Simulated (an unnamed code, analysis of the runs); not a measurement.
# linear Ag chain: one bond drawn out, part 4 of 4

Aim: how does the conductance of a linear Ag chain fall as one bond is opened?

unnamed code; DFT PBEsol, plane waves, PAW; relaxation of a chain's period (the session's first sound run).

So far, conductance of the junction (G₀): step 4 (the open system, stretch of the bond -0.2 Å) 0.996; step 8 (stretch of the bond 1.2 Å) 0.635; step 9 (stretch of the bond 1.8 Å) 0.293; step 11 (stretch of the bond 2.5 Å) 0.0813; step 12 (stretch of the bond 3.3 Å) 0.0157.

## Step 13: The open system, stretch of the bond 4.2 Å

Level of this step: DFT PBEsol, plane waves, PAW; transmission of a junction in a chain (unnamed code).

The bond is now opened by 4.2 Å, the other bonds kept.

The cell differs from the one that the last finished run ended in (c 34.450 → 35.350 Å).

input.yaml reads:

```yaml
crystal:
  lattice:
    - [7.5, 0.0, 0.0]
    - [0.0, 7.5, 0.0]
    - [0.0, 0.0, 35.3497076544]
  atoms:
    - { symbol: Ag, position: [0.5, 0.5, 0.0] }
    - { symbol: Ag, position: [0.5, 0.5, 0.073432261] }
    - { symbol: Ag, position: [0.5, 0.5, 0.146864523] }
    - { symbol: Ag, position: [0.5, 0.5, 0.220296784] }
    - { symbol: Ag, position: [0.5, 0.5, 0.293729045] }
    - { symbol: Ag, position: [0.5, 0.5, 0.367161307] }
    - { symbol: Ag, position: [0.5, 0.5, 0.559406432] }
    - { symbol: Ag, position: [0.5, 0.5, 0.632838693] }
    - { symbol: Ag, position: [0.5, 0.5, 0.706270955] }
    - { symbol: Ag, position: [0.5, 0.5, 0.779703216] }
    - { symbol: Ag, position: [0.5, 0.5, 0.853135477] }
    - { symbol: Ag, position: [0.5, 0.5, 0.926567739] }
kpoints:
  mp_grid: { grid: [1, 1, 4] }
scf:
  occupations: { method: fermi_dirac, width: 0.05 }
hamiltonian:
  xc: pbesol
output:
  transmission:
    e_range: [-2, 2]
    de: 0.035
    kmesh: [1, 1]
    reduced_basis: true
    leads: [[11, 0]]
  dos: { projected: true, e_range: [-4, 3] }
  write_potential: true
  write_density: true
  volumetric_format: npy
```

On the command line:

```sh
$ dft run input.yaml --threads 4 --pin off --max-ram 8192MiB --backend cpu --events-out ev --progress --plain --runs-dir out
```

Numbers of over 12 decimals in the logs are rounded to 6 here.

The log of the run:

```text
[...]
Crystal: 12 atoms, lattice volume = 1988.421 Å³
Basis set: ecut = 420 eV, 38911 PW (Γ)
Bands: 137, of which v1, the nominal top of the filled ones, is band 114 counted from 1 (113 counted from 0)
Symmetry: 16 space group operations
[...]
k-points: 3 of 4
[...]
basis      : 497 plane waves across, 45 finite elements along
  points     : 1, standing for a mesh of 1 x 1
[...]
filled         : 26.6 meV over the level at which it is neutral
    channels       : 1.000000e0 a spin
[...]
junction   : crystal 0 to crystal 0, -0.60 to 32.15 Å
    transmission   : 2.343267e-3 a spin
[...]
conductance    : 3.2208e11 S/m² at 300 K (3.2209e11 on every other energy)
[...]
resistance     : 3.0976e0 Ω µm² beyond half of each lead's own
[key lines of the parts left out:]
SCF converged after 9 iterations
Free energy (F): -90245.203660 eV
Fermi energy:    -2.814462 eV
```

Run time: 44 s. Hardware: 4 threads of Arm Neoverse V2, shared host; peak memory 3.5 GiB; 2.7 min of CPU time.

The conductance is 0.00234 G₀, with 1 channel a spin open in the lead. The conductance is 0.15 times that of the last run that gave one. The lead's Hamiltonian steps by 4.9 meV, which the program lets pass, though it counts in the error estimate.

## Step 14: The series together

Times are for 4 threads of Arm Neoverse V2, shared host. Results by setting:

| no. | stretch of the bond (Å) | conductance at 300 K (G₀) | time | memory (GiB) |
| --- | --- | --- | --- | --- |
| 1 | -0.2 | 0.9956 | 33 s | 3.1 |
| 2 | 0.3 | 0.9840 | 33 s | 3.1 |
| 3 | 0.7 | 0.8886 | 45 s | 3.1 |
| 4 | 1.2 | 0.6355 | 36 s | 3.2 |
| 5 | 1.8 | 0.2926 | 38 s | 3.3 |
| 6 | 2.5 | 0.08135 | 43 s | 3.3 |
| 7 | 3.3 | 0.01574 | 44 s | 3.4 |
| 8 | 4.2 | 0.002338 | 44 s | 3.5 |

The runs together. The transmission by energy, zero at the Fermi level:

```csv
energy (eV),-0.2,0.3,1.2,1.8,3.3,4.2
-2.000,2.48,2.02,0.0857,0.00913,5.5e-5,3.1e-6
-1.790,0.792,0.646,0.0241,0.00228,1.1e-5,6.1e-7
-1.615,0.280,0.179,0.00234,8.5e-5,0,0
-1.405,0,0,0,0,0,0
-1.195,0,0,0,0,0,0
-0.985,0.896,0.814,0.199,0.0633,0.00230,2.8e-4
-0.810,0.962,0.923,0.359,0.126,0.00482,6.1e-4
-0.600,0.981,0.956,0.457,0.171,0.00697,9.1e-4
-0.390,0.990,0.971,0.524,0.209,0.00927,0.00126
-0.215,0.994,0.980,0.597,0.261,0.0128,0.00181
-0.005,0.996,0.984,0.637,0.294,0.0158,0.00234
0.205,0.996,0.984,0.621,0.282,0.0159,0.00246
0.415,0.996,0.982,0.599,0.267,0.0159,0.00259
0.590,0.996,0.982,0.599,0.271,0.0172,0.00292
0.800,0.997,0.984,0.622,0.294,0.0206,0.00371
1.010,0.998,0.987,0.659,0.332,0.0263,0.00500
1.185,0.998,0.989,0.691,0.367,0.0323,0.00648
1.395,0.999,0.991,0.724,0.407,0.0409,0.00875
1.605,0.999,0.992,0.751,0.444,0.0511,0.0117
1.815,0.999,0.993,0.777,0.483,0.0640,0.0158
```

## Step 15: Fit

This step: exponential fit of the tunnelling conductance (analysis of the runs above).

A straight line through the logarithm tests for exponential decay.

The conductance of the junction by stretch of one bond:

```csv
stretch of one bond (Å),conductance of the junction (G₀)
1.800,0.293
2.500,0.0813
3.300,0.0157
4.200,0.00234
```

Least-squares line through the logarithm of the conductance of the junction (ln values against stretch of one bond). The fit:

```
slope  intercept  r.m.s. residual  points
-2.02      2.472          0.05689       4
```

By hand, from the two widest gaps: β = ln(0.0157 / 0.00234) / 0.9 Å = 2.12 per Å. With G ∝ exp(−2κd), κ = 1.059 Å⁻¹, and a flat barrier of ħ²κ²/2m = 3.81 eV·Å² × κ² = 4.28 eV would give it.

## Step 16: Summary of results

| Item | Value |
| --- | --- |
| conductance, bond stretched by -0.2 Å | 0.996 G₀ |
| conductance, bond stretched by 0.3 Å | 0.984 G₀ |
| conductance, bond stretched by 0.7 Å | 0.889 G₀ |
| conductance, bond stretched by 1.2 Å | 0.635 G₀ |
| conductance, bond stretched by 1.8 Å | 0.293 G₀ |
| conductance, bond stretched by 2.5 Å | 0.0813 G₀ |
| conductance, bond stretched by 3.3 Å | 0.0157 G₀ |
| conductance, bond stretched by 4.2 Å | 0.00234 G₀ |
| mean slope of −ln G over the 4 widest gaps | 2.02 per Å, one decade in 1.14 Å |

The conductance falls from 0.996 G₀ to 0.00234 G₀ as the bond goes from -0.2 to 4.2 Å of stretch. If the last points tunnel through a flat barrier, the slope of 2.02 per Å, fitted over the 4 widest gaps, answers to an apparent barrier of 3.9 eV; this is no work function, since the chain's confinement and orbital character enter. The other bonds were kept at the relaxed length, so the jump to contact of a real chain is absent. Transport is coherent and elastic here: the atoms are frozen, so scattering by vibrations plays no part. The lead's cell of one atom keeps the chain straight and evenly spaced; a zigzag or dimerised form may lie lower.

[Logs are printed without paths, hosts, clocks, repeated set-up lines and the standing remarks that a program may print on its own settings, such as how far it seeks lower states.]

[Hosts, paths, dates, database ids (printed as entryN), source tags and the programs' standing remarks are cut or masked in the printed files.]
